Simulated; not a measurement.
# The perfect Rh wire along [111], 7 atoms a period

Wanted: the relaxed geometry and the bands of the Rh wire along [111], 7 atoms a period.

Main program and level: unnamed code; DFT PBE, plane waves, PAW; relaxation of a wire's period; PAW set soft_1, in the first sound run; inputs show where later runs differ.

## (1) The structure

The cell holds 7 atoms: 7 Rh. Cell: a = 9.508 Å, b = 9.927 Å, c = 6.634 Å, α = 90.0°, β = 90.0°, γ = 90.0°. Vacuum lies along a and b. The structure's axis is c.

## (2) The relaxed wire

Band widths follow the bond lengths, so the wire is relaxed first. The atoms and the third cell vector are free; the box across stays fixed as vacuum. A Fermi-Dirac smearing is set since the result may be a metal. The pressure printed is a third of the stress's trace over the whole box, vacuum included; only the stress along the axis is relaxed.

Contents of input.yaml:

```yaml
crystal:
  lattice:
    - [9.508, 0.0, 0.0]
    - [0.0, 9.927, 0.0]
    - [0.0, 0.0, 6.633754593]
  atoms:
    - { symbol: Rh, position: [0.500011515, 0.500009162, 0.0] }
    - { symbol: Rh, position: [0.357593605, 0.421254707, 0.333333333] }
    - { symbol: Rh, position: [0.500011515, 0.657518072, 0.333333333] }
    - { symbol: Rh, position: [0.642429425, 0.421254707, 0.333333333] }
    - { symbol: Rh, position: [0.357593605, 0.578763617, 0.666666667] }
    - { symbol: Rh, position: [0.500011515, 0.342500252, 0.666666667] }
    - { symbol: Rh, position: [0.642429425, 0.578763617, 0.666666667] }
kpoints:
  mp_grid: { grid: [1, 1, 13] }
scf:
  occupations: { method: fermi_dirac, width: 0.05 }
hamiltonian:
  xc: pbe
  pseudopotentials: { kind: paw, paw: { folder: soft_1 } }
relax:
  cell: { fix: [a, b, alpha, beta, gamma] }
  max_steps: 45
  f_tol: 0.03
```

Run with:

```bash
$ dft run input.yaml --threads 4 --pin off --max-ram 16384MiB --backend cpu --events-out ev --progress --plain --runs-dir out
```

Numbers of over 12 decimals in the logs are rounded to 6 here.

The log of the run:

```text
Engine: dft, x86_64-unknown-linux-gnu
Pseudopotentials: kind: paw
Pseudopotential: Rh, paw, valence charge 17, recommended cutoff 420 eV (normal), soft_1/Rh.paw
Functional definition: PBE
  parameter kappa = 0.804
  parameter beta = 0.066725
  exchange = pbe_x(kappa = kappa, mu = beta*pi^2/3)
  correlation = pbe_c(beta = beta)
Crystal: 7 atoms, lattice volume = 626.133 Å³
Basis set: ecut = 420 eV, 12209 PW (Γ), exchange–correlation on 128×144×90 points (8 copies of the dense FFT grid, shifted against one another)
Bands: 72, of which v1, the nominal top of the filled ones, is band 60 counted from 1 (59 counted from 0)
Symmetry: 4 space group operations
Space group: P2/m (ITA 10), of the structure as read, at distance tolerance 8.6e-5 Å
k-points: 7 of 13
Non-local potential: Rh, projectors of the file, l = 0: 3, l = 1: 2, l = 2: 2, l = 3: 1
PAW form: soft (Blöchl's): semilocal exchange-correlation on the pseudo side does not see the compensation charge
PAW one-centre angular grid: Rh, 590 points (default); XC on 64 Gauss nodes
Initial density: superposition of atomic densities (neutral atoms: chi_scale 0, normalization atom)
Initial wavefunctions: pseudopotential atomic-orbital guess
Functional: x = pbe(κ = 0.804, μ = 0.219515), c = pbe(β = 0.066725)
SCF iter   1: F=—  HF=-44808.142803 eV  |F-HF|=—  |Δ(HF+E_count)|=         —  Δρ=3.17e-2  dr2=1.22e1  ethr=3.10e-3  ⟨swp⟩=7.6  Hψ=1931  notcnv=0  defer=2
preconditioner: auto → LDOS  [metal: Δε(μ)=0.002 eV  Ē_g=3.566 eV  σ=0.050 eV  W_gap=0.01  n_scr=92 (ndim 8)  ℏωp=11.8 eV  f_vac=0.650  D(μ)=17.52/eV (n_scr^D=120)  β→1.0]
SCF iter   2: F=—  HF=-44811.124971 eV  |F-HF|=—  |Δ(HF+E_count)|=    2.98e0  Δρ=3.94e-2  dr2=2.27e1  ethr=3.10e-3  ⟨swp⟩=4.0  Hψ=1395  notcnv=0  defer=9
SCF iter   3: F=—  HF=-44805.274935 eV  |F-HF|=—  |Δ(HF+E_count)|=    5.85e0  Δρ=1.28e-2  dr2=1.86e0  ethr=3.10e-3  ⟨swp⟩=3.0  Hψ=1252  notcnv=0  defer=7
SCF iter   4: F=—  HF=-44804.907807 eV  |F-HF|=—  |Δ(HF+E_count)|=   3.67e-1  Δρ=4.19e-3  dr2=7.39e-2  ethr=1.56e-3  ⟨swp⟩=2.0  Hψ=810  notcnv=0  defer=7
SCF iter   5: F=—  HF=-44804.914336 eV  |F-HF|=—  |Δ(HF+E_count)|=   6.53e-3  Δρ=1.58e-3  dr2=1.85e-2  ethr=6.21e-5  ⟨swp⟩=2.0  Hψ=1066  notcnv=0  defer=7
SCF iter   6: F=—  HF=-44804.916038 eV  |F-HF|=—  |Δ(HF+E_count)|=   1.70e-3  Δρ=6.75e-4  dr2=5.98e-3  ethr=1.55e-5  ⟨swp⟩=3.0  Hψ=741  notcnv=0  defer=7
SCF iter   7: F=—  HF=-44804.916214 eV  |F-HF|=—  |Δ(HF+E_count)|=   1.76e-4  Δρ=2.29e-4  dr2=5.10e-4  ethr=5.02e-6  ⟨swp⟩=2.0  Hψ=511  notcnv=0  defer=7
SCF iter   8: F=—  HF=-44804.916283 eV  |F-HF|=—  |Δ(HF+E_count)|=   6.90e-5  Δρ=6.70e-5  dr2=4.73e-5  ethr=4.29e-7  ⟨swp⟩=1.7  Hψ=534  notcnv=0  defer=7
SCF iter   9: F=—  HF=-44804.916420 eV  |F-HF|=—  |Δ(HF+E_count)|=   1.37e-4  Δρ=2.51e-5  dr2=4.05e-6  ethr=3.97e-8  ⟨swp⟩=1.9  Hψ=666  notcnv=0  defer=7
SCF iter  10: F=—  HF=-44804.916420 eV  |F-HF|=—  |Δ(HF+E_count)|=   2.68e-7  Δρ=9.97e-6  dr2=5.60e-7  ethr=3.40e-9  ⟨swp⟩=2.0  Hψ=520  notcnv=0  defer=7
SCF iter  11: F=—  HF=-44804.916420 eV  |F-HF|=—  |Δ(HF+E_count)|=   1.07e-7  Δρ=4.54e-6  dr2=1.16e-7  ethr=8.40e-11  ⟨swp⟩=4.1  Hψ=1619  notcnv=0
SCF iter  12: F=-44804.916420 eV  HF=-44804.916420 eV  |F-HF|=4.45e-9  |Δ(HF+E_count)|=   1.61e-8  Δρ=1.95e-6  dr2=1.45e-8  ethr=8.40e-11  ⟨swp⟩=4.0  Hψ=1494  notcnv=0
SCF 1 converged in 12 iterations: F = -44804.916420 eV  dr2 = 1.45e-8
  greatest PAW one-centre occupation: 1.000 electrons in one spin orbital (limit 2), on the Rh atom at site 0 (counted from 0), in its partial waves of l = 0
relax step   1: F+E_penalty+E_count = -44804.91642009 eV  Δ(F+E_penalty+E_count) = +0.000e0 eV  max|allowed force component| = 2.473e0 eV/Å  Δτ_max = 0.0000 Å  P = -3.511 GPa  Ω = 626.133 Å³  fix = [a, b, alpha, beta, gamma]  reactions: a -2.988, b -3.005 GPa; alpha -0.005 GPa/rad  (12 SCF iters, dr2 threshold 1.00e-7 eV, accepted)
Crystal: 7 atoms, lattice volume = 608.663 Å³
Basis set: ecut = 420 eV, 11895 PW (Γ), exchange–correlation on 128×144×90 points (8 copies of the dense FFT grid, shifted against one another)
Initial density: handed on by an earlier stage of this run
Initial wavefunctions: those handed on with the density
iter 1 solved again at ethr=2.52e-3 eV; its pass at ethr=3.10e-3 eV (dr2=3.00e0 eV) is discarded
SCF iter   1: F=—  HF=-44805.916665 eV  |F-HF|=—  |Δ(HF+E_count)|=         —  Δρ=2.30e-2  dr2=3.02e0  ethr=2.52e-3  ⟨swp⟩=1.0  Hψ=2414  notcnv=0
preconditioner: auto → LDOS  [metal: Δε(μ)=0.069 eV  Ē_g=4.008 eV  σ=0.050 eV  W_gap=0.33  n_scr=92 (ndim 8)  ℏωp=11.9 eV  f_vac=0.703  D(μ)=18.53/eV (n_scr^D=136)  β→1.0]
SCF iter   2: F=—  HF=-44805.805205 eV  |F-HF|=—  |Δ(HF+E_count)|=   1.11e-1  Δρ=8.11e-3  dr2=5.71e-1  ethr=2.52e-3  ⟨swp⟩=2.0  Hψ=812  notcnv=0
SCF iter   3: F=—  HF=-44805.787398 eV  |F-HF|=—  |Δ(HF+E_count)|=   1.78e-2  Δρ=5.71e-3  dr2=3.63e-1  ethr=4.80e-4  ⟨swp⟩=3.0  Hψ=1252  notcnv=0  defer=7
SCF iter   4: F=—  HF=-44805.729802 eV  |F-HF|=—  |Δ(HF+E_count)|=   5.76e-2  Δρ=2.76e-3  dr2=8.61e-2  ethr=3.05e-4  ⟨swp⟩=2.0  Hψ=798  notcnv=0  defer=7
SCF iter   5: F=—  HF=-44805.720173 eV  |F-HF|=—  |Δ(HF+E_count)|=   9.63e-3  Δρ=8.34e-4  dr2=6.04e-3  ethr=7.23e-5  ⟨swp⟩=2.0  Hψ=798  notcnv=0  defer=7
SCF iter   6: F=—  HF=-44805.720147 eV  |F-HF|=—  |Δ(HF+E_count)|=   2.59e-5  Δρ=1.50e-4  dr2=2.20e-4  ethr=5.07e-6  ⟨swp⟩=2.0  Hψ=831  notcnv=0  defer=7
SCF iter   7: F=—  HF=-44805.720390 eV  |F-HF|=—  |Δ(HF+E_count)|=   2.43e-4  Δρ=5.24e-5  dr2=1.33e-5  ethr=1.85e-7  ⟨swp⟩=2.0  Hψ=786  notcnv=0  defer=7
SCF iter   8: F=—  HF=-44805.720392 eV  |F-HF|=—  |Δ(HF+E_count)|=   2.70e-6  Δρ=1.29e-5  dr2=7.58e-7  ethr=1.12e-8  ⟨swp⟩=2.0  Hψ=706  notcnv=0  defer=7
SCF iter   9: F=-44805.720393 eV  HF=-44805.720393 eV  |F-HF|=9.41e-9  |Δ(HF+E_count)|=   4.66e-7  Δρ=3.01e-6  dr2=6.83e-8  ethr=5.88e-10  ⟨swp⟩=4.6  Hψ=1610  notcnv=0
SCF 2 converged in 9 iterations: F = -44805.720393 eV  dr2 = 6.83e-8
relax step   2: F+E_penalty+E_count = -44805.72039281 eV  Δ(F+E_penalty+E_count) = -8.040e-1 eV  max|allowed force component| = 2.855e0 eV/Å  Δτ_max = 0.1950 Å  P = +1.940 GPa  Ω = 608.663 Å³  energy of the carried Pulay correction = +1.398e-3 eV  fix = [a, b, alpha, beta, gamma]  reactions: a +3.073, b +3.054 GPa; alpha +0.000 GPa/rad  (9 SCF iters, dr2 threshold 7.00e-7 eV, accepted)
Crystal: 7 atoms, lattice volume = 587.808 Å³
Basis set: ecut = 420 eV, 11467 PW (Γ), exchange–correlation on 128×144×90 points (8 copies of the dense FFT grid, shifted against one another)
iter 1 solved again at ethr=1.59e-3 eV; its pass at ethr=3.10e-3 eV (dr2=1.89e0 eV) is discarded
SCF iter   1: F=—  HF=-44806.435588 eV  |F-HF|=—  |Δ(HF+E_count)|=         —  Δρ=1.61e-2  dr2=1.89e0  ethr=1.59e-3  ⟨swp⟩=2.0  Hψ=2357  notcnv=0
preconditioner: auto → LDOS  [metal: Δε(μ)=0.051 eV  Ē_g=3.584 eV  σ=0.050 eV  W_gap=0.24  n_scr=88 (ndim 8)  ℏωp=12.2 eV  f_vac=0.681  D(μ)=24.23/eV (n_scr^D=200)  β→1.0]
SCF iter   2: F=—  HF=-44806.332119 eV  |F-HF|=—  |Δ(HF+E_count)|=   1.03e-1  Δρ=5.92e-3  dr2=1.98e-1  ethr=1.59e-3  ⟨swp⟩=2.0  Hψ=558  notcnv=0
SCF iter   3: F=—  HF=-44806.384478 eV  |F-HF|=—  |Δ(HF+E_count)|=   5.24e-2  Δρ=5.15e-3  dr2=2.44e-1  ethr=1.66e-4  ⟨swp⟩=2.4  Hψ=890  notcnv=0
SCF iter   4: F=—  HF=-44806.359207 eV  |F-HF|=—  |Δ(HF+E_count)|=   2.53e-2  Δρ=2.39e-3  dr2=6.24e-2  ethr=1.66e-4  ⟨swp⟩=2.0  Hψ=882  notcnv=0  defer=7
SCF iter   5: F=—  HF=-44806.361246 eV  |F-HF|=—  |Δ(HF+E_count)|=   2.04e-3  Δρ=1.18e-3  dr2=1.14e-2  ethr=5.24e-5  ⟨swp⟩=2.0  Hψ=798  notcnv=0  defer=7
SCF iter   6: F=—  HF=-44806.361552 eV  |F-HF|=—  |Δ(HF+E_count)|=   3.06e-4  Δρ=2.19e-4  dr2=2.43e-4  ethr=9.58e-6  ⟨swp⟩=2.0  Hψ=794  notcnv=0  defer=7
SCF iter   7: F=—  HF=-44806.361925 eV  |F-HF|=—  |Δ(HF+E_count)|=   3.73e-4  Δρ=5.90e-5  dr2=1.99e-5  ethr=2.04e-7  ⟨swp⟩=2.0  Hψ=734  notcnv=0  defer=7
SCF iter   8: F=—  HF=-44806.361929 eV  |F-HF|=—  |Δ(HF+E_count)|=   3.58e-6  Δρ=2.48e-5  dr2=3.17e-6  ethr=1.67e-8  ⟨swp⟩=2.0  Hψ=707  notcnv=0  defer=7
SCF iter   9: F=-44806.361929 eV  HF=-44806.361930 eV  |F-HF|=5.58e-8  |Δ(HF+E_count)|=   8.31e-7  Δρ=7.21e-6  dr2=3.34e-7  ethr=5.88e-10  ⟨swp⟩=5.0  Hψ=1817  notcnv=0
SCF 3 converged in 9 iterations: F = -44806.361929 eV  dr2 = 3.34e-7
relax step   3: F+E_penalty+E_count = -44806.36192945 eV  Δ(F+E_penalty+E_count) = -6.415e-1 eV  max|allowed force component| = 7.838e-1 eV/Å  Δτ_max = 0.1205 Å  P = -0.757 GPa  Ω = 587.808 Å³  energy of the carried Pulay correction = +3.119e-3 eV  fix = [a, b, alpha, beta, gamma]  reactions: a -0.957, b -0.987 GPa; alpha -0.003 GPa/rad  (9 SCF iters, dr2 threshold 7.00e-7 eV, accepted)
Crystal: 7 atoms, lattice volume = 589.741 Å³
Basis set: ecut = 420 eV, 11515 PW (Γ), exchange–correlation on 128×144×90 points (8 copies of the dense FFT grid, shifted against one another)
iter 1 solved again at ethr=7.11e-5 eV; its pass at ethr=3.10e-3 eV (dr2=8.46e-2 eV) is discarded
SCF iter   1: F=—  HF=-44806.444098 eV  |F-HF|=—  |Δ(HF+E_count)|=         —  Δρ=3.97e-3  dr2=8.37e-2  ethr=7.11e-5  ⟨swp⟩=1.4  Hψ=1854  notcnv=0
preconditioner: auto → LDOS  [metal: Δε(μ)=0.023 eV  Ē_g=3.707 eV  σ=0.050 eV  W_gap=0.11  n_scr=88 (ndim 8)  ℏωp=12.1 eV  f_vac=0.689  D(μ)=15.12/eV (n_scr^D=100)  β→1.0]
SCF iter   2: F=—  HF=-44806.438105 eV  |F-HF|=—  |Δ(HF+E_count)|=   5.99e-3  Δρ=1.26e-3  dr2=1.11e-2  ethr=7.03e-5  ⟨swp⟩=2.1  Hψ=808  notcnv=0
SCF iter   3: F=—  HF=-44806.441445 eV  |F-HF|=—  |Δ(HF+E_count)|=   3.34e-3  Δρ=1.14e-3  dr2=1.48e-2  ethr=9.32e-6  ⟨swp⟩=3.3  Hψ=1036  notcnv=0
SCF iter   4: F=—  HF=-44806.438402 eV  |F-HF|=—  |Δ(HF+E_count)|=   3.04e-3  Δρ=4.02e-4  dr2=1.49e-3  ethr=9.32e-6  ⟨swp⟩=2.0  Hψ=728  notcnv=0
SCF iter   5: F=—  HF=-44806.438665 eV  |F-HF|=—  |Δ(HF+E_count)|=   2.63e-4  Δρ=1.34e-4  dr2=6.51e-5  ethr=1.25e-6  ⟨swp⟩=2.0  Hψ=799  notcnv=0
SCF iter   6: F=—  HF=-44806.439098 eV  |F-HF|=—  |Δ(HF+E_count)|=   4.33e-4  Δρ=2.69e-5  dr2=7.10e-6  ethr=5.47e-8  ⟨swp⟩=2.0  Hψ=785  notcnv=0
SCF iter   7: F=-44806.439098 eV  HF=-44806.439098 eV  |F-HF|=1.84e-7  |Δ(HF+E_count)|=   4.93e-7  Δρ=1.03e-5  dr2=5.52e-7  ethr=5.88e-10  ⟨swp⟩=3.1  Hψ=2027  notcnv=0
SCF 4 converged in 7 iterations: F = -44806.439098 eV  dr2 = 5.52e-7
relax step   4: F+E_penalty+E_count = -44806.43909765 eV  Δ(F+E_penalty+E_count) = -7.717e-2 eV  max|allowed force component| = 4.113e-2 eV/Å  Δτ_max = 0.0343 Å  P = +0.021 GPa  Ω = 589.741 Å³  energy of the carried Pulay correction = +2.957e-3 eV  fix = [a, b, alpha, beta, gamma]  reactions: a +0.037, b +0.012 GPa; alpha +0.001 GPa/rad  (7 SCF iters, dr2 threshold 7.00e-7 eV, accepted)
Crystal: 7 atoms, lattice volume = 590.155 Å³
Basis set: ecut = 420 eV, 11531 PW (Γ), exchange–correlation on 128×144×90 points (8 copies of the dense FFT grid, shifted against one another)
iter 1 solved again at ethr=1.17e-7 eV; its pass at ethr=3.10e-3 eV (dr2=1.39e-4 eV) is discarded
SCF iter   1: F=—  HF=-44806.438952 eV  |F-HF|=—  |Δ(HF+E_count)|=         —  Δρ=2.61e-4  dr2=1.39e-4  ethr=1.17e-7  ⟨swp⟩=3.0  Hψ=2250  notcnv=0
preconditioner: auto → LDOS  [metal: Δε(μ)=0.033 eV  Ē_g=3.696 eV  σ=0.050 eV  W_gap=0.16  n_scr=88 (ndim 8)  ℏωp=12.1 eV  f_vac=0.688  D(μ)=16.01/eV (n_scr^D=108)  β→1.0]
SCF iter   2: F=—  HF=-44806.438973 eV  |F-HF|=—  |Δ(HF+E_count)|=   2.10e-5  Δρ=1.08e-4  dr2=6.85e-5  ethr=1.17e-7  ⟨swp⟩=3.0  Hψ=1133  notcnv=0
SCF iter   3: F=—  HF=-44806.439315 eV  |F-HF|=—  |Δ(HF+E_count)|=   3.42e-4  Δρ=4.38e-5  dr2=1.81e-5  ethr=5.76e-8  ⟨swp⟩=3.0  Hψ=1088  notcnv=0
SCF iter   4: F=—  HF=-44806.439312 eV  |F-HF|=—  |Δ(HF+E_count)|=   3.16e-6  Δρ=1.68e-5  dr2=2.12e-6  ethr=1.52e-8  ⟨swp⟩=2.0  Hψ=651  notcnv=0
SCF iter   5: F=—  HF=-44806.439312 eV  |F-HF|=—  |Δ(HF+E_count)|=   8.98e-8  Δρ=7.56e-6  dr2=5.82e-7  ethr=1.78e-9  ⟨swp⟩=2.0  Hψ=718  notcnv=0
SCF iter   6: F=-44806.439311 eV  HF=-44806.439312 eV  |F-HF|=5.92e-8  |Δ(HF+E_count)|=   4.05e-9  Δρ=2.76e-6  dr2=7.76e-8  ethr=8.89e-11  ⟨swp⟩=3.9  Hψ=1969  notcnv=0
SCF 5 converged in 6 iterations: F = -44806.439311 eV  dr2 = 7.76e-8
relax step   5: F+E_penalty+E_count = -44806.43931149 eV  Δ(F+E_penalty+E_count) = -2.138e-4 eV  max|allowed force component| = 1.037e-2 eV/Å  Δτ_max = 0.0030 Å  P = -0.031 GPa  Ω = 590.155 Å³  energy of the carried Pulay correction = +2.923e-3 eV  fix = [a, b, alpha, beta, gamma]  reactions: a -0.018, b -0.048 GPa; alpha -0.001 GPa/rad  (6 SCF iters, dr2 threshold 1.06e-7 eV, accepted)
Initial wavefunctions: pseudopotential atomic-orbital guess (no wavefunctions were taken with the density)
iter 1 solved again at ethr=7.59e-7 eV; its pass at ethr=3.10e-3 eV (dr2=9.03e-4 eV) is discarded
SCF iter   1: F=—  HF=-44806.434177 eV  |F-HF|=—  |Δ(HF+E_count)|=         —  Δρ=1.09e-4  dr2=1.20e-5  ethr=7.59e-7  ⟨swp⟩=3.6  Hψ=3243  notcnv=0
preconditioner: auto → LDOS  [metal: Δε(μ)=0.033 eV  Ē_g=3.696 eV  σ=0.050 eV  W_gap=0.16  n_scr=88 (ndim 8)  ℏωp=12.1 eV  f_vac=0.688  D(μ)=16.04/eV (n_scr^D=108)  β→1.0]
SCF iter   2: F=—  HF=-44806.434267 eV  |F-HF|=—  |Δ(HF+E_count)|=   9.02e-5  Δρ=3.89e-5  dr2=5.83e-6  ethr=1.01e-8  ⟨swp⟩=2.4  Hψ=938  notcnv=0
SCF iter   3: F=—  HF=-44806.434545 eV  |F-HF|=—  |Δ(HF+E_count)|=   2.78e-4  Δρ=1.09e-5  dr2=5.72e-7  ethr=4.90e-9  ⟨swp⟩=2.0  Hψ=887  notcnv=0
SCF iter   4: F=—  HF=-44806.434545 eV  |F-HF|=—  |Δ(HF+E_count)|=   7.58e-8  Δρ=2.71e-6  dr2=6.27e-8  ethr=4.81e-10  ⟨swp⟩=3.6  Hψ=1165  notcnv=0
SCF iter   5: F=—  HF=-44806.434545 eV  |F-HF|=—  |Δ(HF+E_count)|=   1.04e-8  Δρ=8.54e-7  dr2=2.90e-9  ethr=5.27e-11  ⟨swp⟩=2.0  Hψ=728  notcnv=0
SCF iter   6: F=—  HF=-44806.434545 eV  |F-HF|=—  |Δ(HF+E_count)|=   2.55e-9  Δρ=4.27e-7  dr2=1.51e-9  ethr=2.44e-12  ⟨swp⟩=2.0  Hψ=743  notcnv=0
SCF iter   7: F=—  HF=-44806.434545 eV  |F-HF|=—  |Δ(HF+E_count)|=  2.33e-10  Δρ=1.88e-7  dr2=3.81e-10  ethr=1.27e-12  ⟨swp⟩=1.9  Hψ=510  notcnv=0
SCF iter   8: F=-44806.434545 eV  HF=-44806.434545 eV  |F-HF|=4.37e-11  |Δ(HF+E_count)|=  1.16e-10  Δρ=7.82e-8  dr2=4.50e-11  ethr=1.00e-12  ⟨swp⟩=3.9  Hψ=1689  notcnv=0
SCF 6 converged in 8 iterations: F = -44806.434545 eV  dr2 = 4.50e-11
relax step   6: F+E_penalty+E_count = -44806.43454462 eV  Δ(F+E_penalty+E_count) = +4.767e-3 eV  max|allowed force component| = 9.164e-3 eV/Å  Δτ_max = 0.0000 Å  P = -0.024 GPa  Ω = 590.155 Å³  fix = [a, b, alpha, beta, gamma]  reactions: a -0.011, b -0.042 GPa; alpha -0.001 GPa/rad  stress off target by 1.79e-2 GPa on what of the cell is left free  SCF on the basis re-selected at this cell (its energy is not comparable with the rows above)  (8 SCF iters)
basis re-selected at this cell: Δ(F+E_penalty+E_count) = +4.767e-3 eV, ΔP = +0.008 GPa vs the last step (what re-selecting the basis moved, of the pressure what is left beyond the Pulay correction that the steps carried, after the strain that the cell walked since its last selection, with what the two solves' SCF thresholds leave and, on support functions, any second-order correction that the steps lacked; it is no m [...]
SCF converged after 8 iterations
Free energy (F): -44806.434545 eV
Harris-Foulkes:  -44806.434545 eV  (|F-HF|=4.37e-11)
Internal energy: -44806.305492 eV  (E = F + TS)
E sigma→0 (E₀):  -44806.370018 eV
Entropy (-TS):   -0.129053 eV (-18.436 meV/atom)
Fermi energy:    0.312507 eV
--- Per-component energies (eV) ---
  E_band       = -3128.462963
  E_kinetic    = 3757.120553
  E_local      = -50006.148909  (includes V_loc(G=0)·N_el)
  E_nonlocal   = 2115.356882
  E_hartree    = 22395.295125
  E_xc         = -1395.194387
  E_vxc        = -1748.006265  (∫ρ·V_xc dr)
  E_paw        = -25233.919737  (= ΣΔE_a)
  E_vpaw       = -2037.376590  (= ΣTr[D̂ρ^β])
  E_aug_tail   = 0.000695  (compensation charges beyond the density's cutoff)
  E_ewald      = 3561.184286
  E_smearing   = -0.129053  (= −TS)
  E_closure    = 0.000000  (closes the sum)
  Σ components = -44806.434545   (vs F -44806.434545, Δ=0.00e0)
--- Forces (eV/Å), atoms counted from 1 ---
  atom   1  Rh     0.00000000     0.00000000     0.00000000
  atom   2  Rh     0.00767019     0.00332228    -0.00759705
  atom   3  Rh     0.00000000    -0.00916387    -0.00704135
  atom   4  Rh    -0.00767019     0.00332228    -0.00759705
  atom   5  Rh     0.00767019    -0.00332228     0.00759705
  atom   6  Rh     0.00000000     0.00916387     0.00704135
  atom   7  Rh    -0.00767019    -0.00332228     0.00759705
  max |Σ_I F_I| component: 3.47e-18 eV/Å
--- Stress (GPa, compression-positive) ---
       -0.011456       0.000000       0.000000
        0.000000      -0.041920       0.001276
        0.000000       0.001276      -0.017856
  P = ⅓ Tr σ = -0.0237 GPa (-0.237 kbar)
--- Relaxed structure (5 steps of the walk, 5 accepted, 1 SCFs on fresh bases) ---
  F+E_penalty+E_count = -44806.43454462 eV   max|allowed force component| = 9.164e-3 eV/Å   (the final SCF, on the basis selected at the relaxed cell)
  cell:  # Å, volume = 590.1554 Å³
    - [9.508, 0.0, 0.0]
    - [0.0, 9.927, 0]
    - [0.0, 0, 6.252579]
  atoms:
    - { symbol: Rh, position: [0.500011515, 0.500009162, -4.389455808810597e-19] }
    - { symbol: Rh, position: [0.367668, 0.426720, 0.332340] }
    - { symbol: Rh, position: [0.500011515, 0.646394, 0.332318] }
    - { symbol: Rh, position: [0.632355, 0.426720, 0.332340] }
    - { symbol: Rh, position: [0.367668, 0.573298, 0.667660] }
    - { symbol: Rh, position: [0.500011515, 0.353625, 0.667682] }
    - { symbol: Rh, position: [0.632355, 0.573298, 0.667660] }
```

Wall time 19 s (4 threads of Intel Xeon Platinum 8559C (Emerald Rapids), shared host); peak memory 1.3 GiB.

(Part 1 of 2 ends here.)

[Logs are printed without paths, hosts, clocks, repeated set-up lines and the standing remarks that a program may print on its own settings, such as how far it seeks lower states.]

[Hosts, paths, dates, database ids (printed as entryN), source tags and the programs' standing remarks are cut or masked in the printed files.]
